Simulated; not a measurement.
# Gap series from Pd(110) / 4.0 Å vacuum / Pd(110)

The current across several gaps between the same faces, first Pd(110) / 4.0 Å vacuum / Pd(110).

Method: plane-wave DFT, PBE, PAW files; density and current solved under bias between two reservoirs (Landauer), atoms on ideal sites; PAW set soft_1.

### 1. The structure

The cell holds 34 atoms: 34 Pd. Its edges and angles: a = 2.751 Å, b = 3.890 Å, c = 62.008 Å, α = 90.0°, β = 90.0°, γ = 90.0°. It derives from Pd. Regions: left lead, 17 atoms (17 Pd); right lead, 17 atoms (17 Pd). Vacuum lies along c.

### 2. The sweep at 4.0 Å

The density is solved on a 7×5 mesh with one point along the slab's normal, since vacuum closes the cell; the transmission takes a finer 16×12 mesh, because tunnelling weighs small parts of the zone. The current is taken at 300 K, and the energy step of 0.036 eV resolves that Fermi function; the density is filled with the wider smearing of 0.1 eV, which the coarser mesh needs. The outer part of each lead acts as a reservoir.

The input, input.yaml:

```yaml
crystal:
  lattice:
    - [2.7505039575, 0.0, 0.0]
    - [0.0, 3.8898, 0.0]
    - [0.0, 0.0, 62.0080633194]
  atoms:
    - { symbol: Pd, position: [0.0, 0.0, 0.1128885443] }
    - { symbol: Pd, position: [0.5, 0.5, 0.1350671434] }
    - { symbol: Pd, position: [0.0, 0.0, 0.1572457425] }
    - { symbol: Pd, position: [0.5, 0.5, 0.1794243416] }
    - { symbol: Pd, position: [0.0, 0.0, 0.2016029407] }
    - { symbol: Pd, position: [0.5, 0.5, 0.2237815399] }
    - { symbol: Pd, position: [0.0, 0.0, 0.245960139] }
    - { symbol: Pd, position: [0.5, 0.5, 0.2681387381] }
    - { symbol: Pd, position: [0.0, 0.0, 0.2903173372] }
    - { symbol: Pd, position: [0.5, 0.5, 0.3124959364] }
    - { symbol: Pd, position: [0.0, 0.0, 0.3346745355] }
    - { symbol: Pd, position: [0.5, 0.5, 0.3568531346] }
    - { symbol: Pd, position: [0.0, 0.0, 0.3790317337] }
    - { symbol: Pd, position: [0.5, 0.5, 0.4012103328] }
    - { symbol: Pd, position: [0.0, 0.0, 0.423388932] }
    - { symbol: Pd, position: [0.5, 0.5, 0.4455675311] }
    - { symbol: Pd, position: [0.0, 0.0, 0.4677461302] }
    - { symbol: Pd, position: [0.0, 0.0, 0.5322538698] }
    - { symbol: Pd, position: [0.5, 0.5, 0.5544324689] }
    - { symbol: Pd, position: [0.0, 0.0, 0.576611068] }
    - { symbol: Pd, position: [0.5, 0.5, 0.5987896672] }
    - { symbol: Pd, position: [0.0, 0.0, 0.6209682663] }
    - { symbol: Pd, position: [0.5, 0.5, 0.6431468654] }
    - { symbol: Pd, position: [0.0, 0.0, 0.6653254645] }
    - { symbol: Pd, position: [0.5, 0.5, 0.6875040636] }
    - { symbol: Pd, position: [0.0, 0.0, 0.7096826628] }
    - { symbol: Pd, position: [0.5, 0.5, 0.7318612619] }
    - { symbol: Pd, position: [0.0, 0.0, 0.754039861] }
    - { symbol: Pd, position: [0.5, 0.5, 0.7762184601] }
    - { symbol: Pd, position: [0.0, 0.0, 0.7983970593] }
    - { symbol: Pd, position: [0.5, 0.5, 0.8205756584] }
    - { symbol: Pd, position: [0.0, 0.0, 0.8427542575] }
    - { symbol: Pd, position: [0.5, 0.5, 0.8649328566] }
    - { symbol: Pd, position: [0.0, 0.0, 0.8871114557] }
kpoints:
  mp_grid: { grid: [7, 5, 1] }
hamiltonian:
  xc: pbe
  pseudopotentials: { kind: paw, paw: { folder: soft_1 } }
scf:
  occupations: { method: fermi_dirac, width: 0.1 }
  max_iter: 80
output:
  current_voltage:
    leads: [[7, 9], [24, 26]]
    bias: [0.4, 0.8]
    kmesh: [16, 12]
    de: 0.036
    electrode_ends: [16, 17]
  write_potential: true
  write_density: true
  volumetric_format: npy
  elf: true
```

Run with:

```console
$ dft run input.yaml --threads 4 --pin off --max-ram 15360MiB --backend cpu --events-out ev --progress --plain --runs-dir out
```

Numbers of over 12 decimals in the logs are rounded to 6 here.

The log of the run:

```text
Engine: dft, aarch64-unknown-linux-gnu
Pseudopotentials: kind: paw
Pseudopotential: Pd, paw, valence charge 18, recommended cutoff 420 eV (normal), soft_1/Pd.paw
Functional definition: PBE
  parameter kappa = 0.804
  parameter beta = 0.066725
  exchange = pbe_x(kappa = kappa, mu = beta*pi^2/3)
  correlation = pbe_c(beta = beta)
Crystal: 34 atoms, lattice volume = 663.419 Å³
Basis set: ecut = 420 eV, 12995 PW (Γ)
Bands: 368, of which v1, the nominal top of the filled ones, is band 306 counted from 1 (305 counted from 0)
Symmetry: 8 space group operations
Space group: Pmmm (ITA 47), of the structure as read, at distance tolerance 8.7e-5 Å
k-points: 12 of 35
Non-local potential: Pd, projectors of the file, l = 0: 2, l = 1: 2, l = 2: 2, l = 3: 1
PAW form: soft (Blöchl's): semilocal exchange-correlation on the pseudo side does not see the compensation charge
PAW one-centre angular grid: Pd, 590 points (default); XC on 64 Gauss nodes
Initial density: superposition of atomic densities (neutral atoms: chi_scale 0, normalization atom)
Initial wavefunctions: pseudopotential atomic-orbital guess
Functional: x = pbe(κ = 0.804, μ = 0.219515), c = pbe(β = 0.066725)
SCF iter   1: F=—  HF=-237107.043007 eV  |F-HF|=—  |Δ(HF+E_count)|=         —  Δρ=1.36e-1  dr2=2.03e2  ethr=3.10e-3  ⟨swp⟩=5.5  Hψ=17039  notcnv=0  defer=282
preconditioner: auto → LDOS  [metal: Δε(μ)=0.021 eV  Ē_g=7.568 eV  σ=0.100 eV  W_gap=0.05  n_scr=196 (ndim 8)  ℏωp=26.6 eV  f_vac=0.229  D(μ)=68.95/eV (n_scr^D=902)  β→1.0]
SCF iter   2: F=—  HF=-237129.542262 eV  |F-HF|=—  |Δ(HF+E_count)|=    2.25e1  Δρ=1.81e-1  dr2=1.97e2  ethr=3.10e-3  ⟨swp⟩=3.4  Hψ=11492  notcnv=0  defer=387
SCF iter   3: F=—  HF=-237076.802792 eV  |F-HF|=—  |Δ(HF+E_count)|=    5.27e1  Δρ=3.05e-2  dr2=7.02e0  ethr=3.10e-3  ⟨swp⟩=2.2  Hψ=9169  notcnv=0  defer=488
SCF iter   4: F=—  HF=-237075.641241 eV  |F-HF|=—  |Δ(HF+E_count)|=    1.16e0  Δρ=5.60e-3  dr2=6.54e-1  ethr=1.15e-3  ⟨swp⟩=2.7  Hψ=7091  notcnv=0  defer=449
SCF iter   5: F=—  HF=-237075.561099 eV  |F-HF|=—  |Δ(HF+E_count)|=   8.01e-2  Δρ=2.06e-3  dr2=9.85e-2  ethr=1.07e-4  ⟨swp⟩=2.3  Hψ=6254  notcnv=0  defer=441
SCF iter   6: F=—  HF=-237075.564660 eV  |F-HF|=—  |Δ(HF+E_count)|=   3.56e-3  Δρ=1.20e-3  dr2=4.22e-2  ethr=1.61e-5  ⟨swp⟩=2.1  Hψ=5932  notcnv=0  defer=441
SCF iter   7: F=—  HF=-237075.561627 eV  |F-HF|=—  |Δ(HF+E_count)|=   3.03e-3  Δρ=5.90e-4  dr2=1.13e-2  ethr=6.89e-6  ⟨swp⟩=1.7  Hψ=4791  notcnv=0  defer=441
SCF iter   8: F=—  HF=-237075.561547 eV  |F-HF|=—  |Δ(HF+E_count)|=   7.95e-5  Δρ=3.41e-4  dr2=1.98e-3  ethr=1.85e-6  ⟨swp⟩=1.6  Hψ=4182  notcnv=0  defer=441
SCF iter   9: F=—  HF=-237075.561626 eV  |F-HF|=—  |Δ(HF+E_count)|=   7.82e-5  Δρ=1.30e-4  dr2=4.35e-4  ethr=3.23e-7  ⟨swp⟩=2.0  Hψ=5901  notcnv=0  defer=441
SCF iter  10: F=—  HF=-237075.561605 eV  |F-HF|=—  |Δ(HF+E_count)|=   2.02e-5  Δρ=4.96e-5  dr2=6.75e-5  ethr=7.11e-8  ⟨swp⟩=1.6  Hψ=4877  notcnv=0  defer=441
SCF iter  11: F=—  HF=-237075.561174 eV  |F-HF|=—  |Δ(HF+E_count)|=   4.31e-4  Δρ=2.72e-5  dr2=1.23e-5  ethr=1.10e-8  ⟨swp⟩=1.8  Hψ=5468  notcnv=0  defer=441
SCF iter  12: F=—  HF=-237075.561174 eV  |F-HF|=—  |Δ(HF+E_count)|=   1.27e-7  Δρ=1.15e-5  dr2=2.80e-6  ethr=2.01e-9  ⟨swp⟩=1.8  Hψ=5115  notcnv=0  defer=441
SCF iter  13: F=—  HF=-237075.561174 eV  |F-HF|=—  |Δ(HF+E_count)|=   1.27e-7  Δρ=6.01e-6  dr2=4.93e-7  ethr=4.58e-10  ⟨swp⟩=1.9  Hψ=4843  notcnv=0  defer=441
SCF iter  14: F=—  HF=-237075.561174 eV  |F-HF|=—  |Δ(HF+E_count)|=   2.74e-9  Δρ=2.57e-6  dr2=1.67e-7  ethr=1.63e-11  ⟨swp⟩=12.5  Hψ=18737  notcnv=0
SCF iter  15: F=-237075.561174 eV  HF=-237075.561174 eV  |F-HF|=4.08e-8  |Δ(HF+E_count)|=   1.37e-8  Δρ=1.38e-6  dr2=4.35e-8  ethr=1.63e-11  ⟨swp⟩=3.1  Hψ=9452  notcnv=0
SCF 1 converged in 15 iterations: F = -237075.561174 eV  dr2 = 4.35e-8
  greatest PAW one-centre occupation: 0.999 electrons in one spin orbital (limit 2), on the Pd atom at site 33 (counted from 0), in its partial waves of l = 0
bias +0 V, iteration  1: dr2 4.81e-1 eV, mean Fermi level 13.6800 eV
bias +0 V, iteration  2: dr2 1.63e-2 eV, mean Fermi level 13.6787 eV
bias +0 V, iteration  3: dr2 1.07e-2 eV, mean Fermi level 13.6815 eV
bias +0 V, iteration  4: dr2 1.53e-3 eV, mean Fermi level 13.6805 eV
bias +0 V, iteration  5: dr2 4.40e-4 eV, mean Fermi level 13.6810 eV
bias +0 V, iteration  6: dr2 5.59e-5 eV, mean Fermi level 13.6811 eV
bias +0 V, iteration  7: dr2 9.38e-6 eV, mean Fermi level 13.6810 eV
bias +0 V, iteration  8: dr2 3.32e-6 eV, mean Fermi level 13.6810 eV
bias +0 V, iteration  9: dr2 3.14e-7 eV, mean Fermi level 13.6810 eV
bias +0 V, iteration 10: dr2 6.38e-8 eV, mean Fermi level 13.6810 eV
bias +0.4 V, iteration  1: dr2 1.89e3 eV, mean Fermi level 13.7282 eV
bias +0.4 V, iteration  2: dr2 4.89e2 eV, mean Fermi level 13.6845 eV
bias +0.4 V, iteration  3: dr2 9.58e0 eV, mean Fermi level 13.6878 eV
bias +0.4 V, iteration  4: dr2 1.34e0 eV, mean Fermi level 13.6818 eV
bias +0.4 V, iteration  5: dr2 2.96e-2 eV, mean Fermi level 13.6820 eV
bias +0.4 V, iteration  6: dr2 1.82e-2 eV, mean Fermi level 13.6815 eV
bias +0.4 V, iteration  7: dr2 1.73e-3 eV, mean Fermi level 13.6817 eV
bias +0.4 V, iteration  8: dr2 3.37e-4 eV, mean Fermi level 13.6816 eV
bias +0.4 V, iteration  9: dr2 1.30e-4 eV, mean Fermi level 13.6816 eV
bias +0.4 V, iteration 10: dr2 5.72e-5 eV, mean Fermi level 13.6816 eV
bias +0.4 V, iteration 11: dr2 6.84e-6 eV, mean Fermi level 13.6816 eV
bias +0.4 V, iteration 12: dr2 2.74e-6 eV, mean Fermi level 13.6816 eV
bias +0.4 V, iteration 13: dr2 1.53e-7 eV, mean Fermi level 13.6816 eV
bias +0.4 V, iteration 14: dr2 3.93e-8 eV, mean Fermi level 13.6816 eV
bias +0.8 V, iteration  1: dr2 9.77e-1 eV, mean Fermi level 13.6843 eV
bias +0.8 V, iteration  2: dr2 1.55e1 eV, mean Fermi level 13.6774 eV
bias +0.8 V, iteration  3: dr2 6.34e-1 eV, mean Fermi level 13.6813 eV
bias +0.8 V, iteration  4: dr2 9.21e-2 eV, mean Fermi level 13.6820 eV
bias +0.8 V, iteration  5: dr2 4.49e-2 eV, mean Fermi level 13.6820 eV
bias +0.8 V, iteration  6: dr2 3.84e-3 eV, mean Fermi level 13.6822 eV
bias +0.8 V, iteration  7: dr2 1.51e-3 eV, mean Fermi level 13.6821 eV
bias +0.8 V, iteration  8: dr2 2.05e-4 eV, mean Fermi level 13.6822 eV
bias +0.8 V, iteration  9: dr2 3.66e-4 eV, mean Fermi level 13.6822 eV
bias +0.8 V, iteration 10: dr2 2.34e-4 eV, mean Fermi level 13.6822 eV
bias +0.8 V, iteration 11: dr2 5.97e-5 eV, mean Fermi level 13.6822 eV
bias +0.8 V, iteration 12: dr2 2.90e-5 eV, mean Fermi level 13.6822 eV
bias +0.8 V, iteration 13: dr2 3.07e-5 eV, mean Fermi level 13.6822 eV
bias +0.8 V, iteration 14: dr2 2.67e-6 eV, mean Fermi level 13.6822 eV
bias +0.8 V, iteration 15: dr2 1.36e-6 eV, mean Fermi level 13.6822 eV
bias +0.8 V, iteration 16: dr2 1.42e-6 eV, mean Fermi level 13.6822 eV
bias +0.8 V, iteration 17: dr2 2.21e-7 eV, mean Fermi level 13.6822 eV
bias +0.8 V, iteration 18: dr2 1.11e-7 eV, mean Fermi level 13.6822 eV
bias +0.8 V, iteration 19: dr2 6.76e-8 eV, mean Fermi level 13.6822 eV
transmission: 210 of 2079 steps passed
transmission: 416 of 2079 steps passed
[...]
transmission: 2142 of 2142 steps passed
WARN: The output density's exchange-correlation potential varies sharply where the density is thin. Do not read a vacuum level from v_tot or v_xc, or from such a field of the output density. On a cell that repeats whose density bears no net charge and no dipole along the vacuum's axis use v_es (v_loc + v_h of the components); under efield.dipole_correction with no amplitude use v_es + v_field, which holds any externa [...]
SCF converged after 15 iterations
Free energy (F): -237075.561174 eV
Harris-Foulkes:  -237075.561174 eV  (|F-HF|=4.08e-8)
Internal energy: -237073.346022 eV  (E = F + TS)
E sigma→0 (E₀):  -237074.453598 eV
Entropy (-TS):   -2.215152 eV (-65.152 meV/atom)
Fermi energy:    13.675642 eV
--- Per-component energies (eV) ---
  E_band       = -8356.923640
  E_kinetic    = 15258.403109
  E_local      = -1198471.033518  (includes V_loc(G=0)·N_el)
  E_nonlocal   = 12606.648129
  E_hartree    = 591355.743612
  E_xc         = -4707.438219
  E_vxc        = -5952.848491  (∫ρ·V_xc dr)
  E_paw        = -129571.784959  (= ΣΔE_a)
  E_vpaw       = -14509.530661  (= ΣTr[D̂ρ^β])
  E_aug_tail   = 0.008202  (compensation charges beyond the density's cutoff)
  E_ewald      = 476456.107622
  E_smearing   = -2.215152  (= −TS)
  E_closure    = 0.000000  (closes the sum)
  Σ components = -237075.561174   (vs F -237075.561174, Δ=0.00e0)
--- Band table (eV; the first three rows and the last of 12) ---
  k-point 0: bands = [... 302 lower, 13.4856, 13.4893, 13.5055, 13.5057, 13.5620, 13.5705, 13.5720, 13.6837, ... 58 higher]
  k-point 1: bands = [... 302 lower, 13.4465, 13.4498, 13.4505, 13.4510, 13.4682, 13.6008, 13.6012, 13.6234, ... 58 higher]
  k-point 2: bands = [... 302 lower, 13.3928, 13.3963, 13.3995, 13.3998, 13.5002, 13.5034, 13.5163, 13.5170, ... 58 higher]
  k-point 11: bands = [... 302 lower, 13.7720, 13.7722, 13.7808, 13.8004, 14.1388, 14.1590, 14.8256, 14.8587, ... 58 higher]
--- Current–voltage curve ---
  leads      : [7, 9] from 7.00 to 29.00 and [24, 26] from 33.00 to 55.01 Å, reservoirs outside 21.00 and 41.01
  electrodes : end at 29.00 and 33.00 Å
  density    : 415 bands, filled at a thermal energy of 1.000e-1 eV; current at 300 K
  bias (V)   current (A)   every other point   every other energy   edges, levels   drop (V)   electrons moved   misfit (meV)   iterations
        +0      0.0000e0            0.0000e0             0.0000e0        0.0000e0     +0.000            0.00e0           55.7   10
      +0.4     9.0590e-6           8.7467e-6            9.0600e-6       4.9656e-7     +0.375           8.85e-3           56.6   14
      +0.8     1.7186e-5           1.6735e-5            1.7190e-5       2.9721e-7     +0.759           1.85e-2           56.9   19
  At 0 V the conductance is 3.1895e-5 S, 2.9812e14 S/m².
```

Run time: 46 min. Hardware: 4 threads of Arm Neoverse V1, shared host; peak memory 8.4 GiB; 2.8 h of CPU time.

Reading the cycles: dr2 is the Hartree energy of the density residual (eV), the measure of convergence; HF is the Harris–Foulkes estimate of the energy, which meets the free energy F at convergence.

Numbers from this step:

* free energy: -237075.5612 eV
* energy at zero smearing: -237074.4536 eV
* Fermi energy: 13.68 eV
* conductance at 0 V: 2.98e14 S/m²
* conductance at 0 V per cell: 0.4117 G₀
* current at 0.4 V: 9.06e-6 A
* voltage drop at 0.4 V: 0.3752 V
* current at 0.8 V: 1.72e-5 A
* voltage drop at 0.8 V: 0.7587 V
* cell area: 10.70 Å²
* I/V at the lowest positive bias, per cell: 0.2923 G₀

Cell area 10.699 Å². Table of current through one cell, I by bias:

```csv
bias (V),"current through one cell, I (μA)"
0.000,0
0.400,9.06
0.800,17.2
```

Curves for up to five of the biases; the window between the two Fermi levels is ±V/2. The transmission per spin, zone mean by energy, zero at the mean Fermi level; read off at these points:

```csv
energy (eV),0 V,0.4 V,0.8 V
-0.684,-,-,0.308
-0.612,-,-,0.341
-0.540,-,-,0.355
-0.504,-,-,0.332
-0.432,-,0.430,0.293
-0.360,-,0.470,0.256
-0.288,0.567,0.438,0.265
-0.216,0.587,0.361,0.263
-0.180,0.577,0.331,0.281
-0.144,0.599,0.325,0.272
-0.108,0.538,0.303,0.264
-0.036,0.468,0.316,0.267
0.000,0.386,0.292,0.283
0.036,0.362,0.290,0.287
0.108,0.342,0.275,0.293
0.180,0.281,0.230,0.309
0.216,0.261,0.225,0.306
0.288,0.234,0.230,0.286
0.360,-,0.239,0.242
0.432,-,0.247,0.235
0.504,-,-,0.248
0.540,-,-,0.252
0.612,-,-,0.259
0.684,-,-,0.270
```

The open channels of the leads at 0 V, zone mean by energy, zero at the Fermi level:

```csv
energy (eV),channels left,channels right
-0.288,3.25,3.25
-0.252,3.34,3.34
-0.216,3.30,3.30
-0.180,3.17,3.17
-0.144,3.28,3.28
-0.108,3,3
-0.072,2.77,2.77
-0.036,2.58,2.58
0.000,2.15,2.15
0.036,1.97,1.97
0.072,1.72,1.72
0.108,1.66,1.66
0.144,1.58,1.58
0.180,1.55,1.55
0.216,1.23,1.23
0.252,1.22,1.22
0.288,0.943,0.943
```

Table of Hartree potential energy less that at 0 V, planar mean by z:

```csv
z (Å),0.4 V (eV),0.8 V (eV)
0,0.00165,0.00556
2,0.0721,0.146
4,0.142,0.286
6,0.197,0.395
8,0.200,0.400
10,0.200,0.400
12,0.198,0.397
14,0.196,0.393
16,0.193,0.387
18,0.190,0.382
20,0.186,0.374
22,0.189,0.380
24,0.186,0.374
26,0.182,0.379
28,0.177,0.358
30,0.126,0.262
32,-0.135,-0.281
34,-0.177,-0.366
36,-0.183,-0.379
38,-0.186,-0.380
40,-0.190,-0.383
42,-0.188,-0.380
44,-0.191,-0.384
46,-0.192,-0.384
48,-0.195,-0.390
50,-0.197,-0.393
52,-0.198,-0.397
54,-0.199,-0.397
56,-0.195,-0.389
58,-0.140,-0.276
60,-0.0692,-0.135
```

Electrostatic potential energy in the ca plane at fractional y = 0.000, with atoms of Pd within 0.2 Å of it. With pseudopotentials it is smooth inside the atoms' cores, unlike the true potential.

Ten even steps from '0' (-59 eV) to '9' (18 eV), each cell a mean:
```
01589841026997301489851025897311379999999999
34799964358998544689974357998644689999999999
78999987789999877899998789999877899999999999
99999999999999999999999999999999999999999999
88999998899999988999998899999988999999999999
56899976568998755799986568999755799999999999
12589852237997422589862136998422489999999999
00489840026996200379841015897300379999999999
```
Columns run along c (16.0 Å, from fractional 0.71 to 0.97 of the cell; values clipped at the 3rd and 97th percentile), rows up along a (2.8 Å). Atoms in or near the plane, at fractional coordinates: Pd at (0.75, 0.00), Pd at (0.80, 0.00), Pd at (0.84, 0.00), Pd at (0.89, 0.00).

Valence density in the ca plane at fractional y = 0.000, with atoms of Pd within 0.2 Å of it. It is the smooth field of the valence electrons, not physical close to the nuclei.

Ten even steps from '0' (0 e/Å³) to '9' (16 e/Å³), each cell a mean:
```
86200026741000477200016851000377300000000000
32000002310000132100002320000122100000000000
00000000000000000000000000000000000000000000
00000000000000000000000000000000000000000000
00000000000000000000000000000000000000000000
11000001100000011000001110000011000000000000
64100014530000255100014631000255200000000000
97200038951001598300027961000499400000000000
```
Columns run along c (16.0 Å, from fractional 0.71 to 0.97 of the cell), rows up along a (2.8 Å). Atoms in or near the plane, at fractional coordinates: Pd at (0.75, 0.00), Pd at (0.80, 0.00), Pd at (0.84, 0.00), Pd at (0.89, 0.00).

ELF in the ca plane at fractional y = 0.000, with atoms of Pd within 0.2 Å of it. It is the smooth field of the valence electrons, not physical close to the nuclei.

Ten even steps from '0' (0.00) to '9' (0.46), each cell a mean:
```
57954597688447866964597588447966973210000000
89743489996336999844479896435889963210000000
66433346654334566533346664333566643110000000
44333334443333444333334443333344432110000000
54433344543333455433334543333445443110000000
88643468885335788743468885334788853210000000
78854598797447978954488798446977973210000000
46864695578447855864596478447855883210000000
```
Columns run along c (16.0 Å, from fractional 0.71 to 0.97 of the cell), rows up along a (2.8 Å). Atoms in or near the plane, at fractional coordinates: Pd at (0.75, 0.00), Pd at (0.80, 0.00), Pd at (0.84, 0.00), Pd at (0.89, 0.00).

I/V at 0.4 V is 0.2923 G0 per cell. The conductance at 0 V is 1.4 times that: the 0 V transmission averaged over ±0.2 eV is 0.43; the step from there to 0.29 is the change of the transmission under bias.

By hand: at 0.8 V the transmission averages 0.275 per spin between −V/2 and V/2, so I ≈ G0 T V = 7.748×10⁻⁵ S × 0.275 × 0.8 V = 1.7e-5 A, against 1.7e-5 A from the program's sum.

(Part 1 of 2 ends here.)

[Logs are printed without paths, hosts, clocks, repeated set-up lines and the standing remarks that a program may print on its own settings, such as how far it seeks lower states.]

[Hosts, paths, dates, database ids (printed as entryN), source tags and the programs' standing remarks are cut or masked in the printed files.]
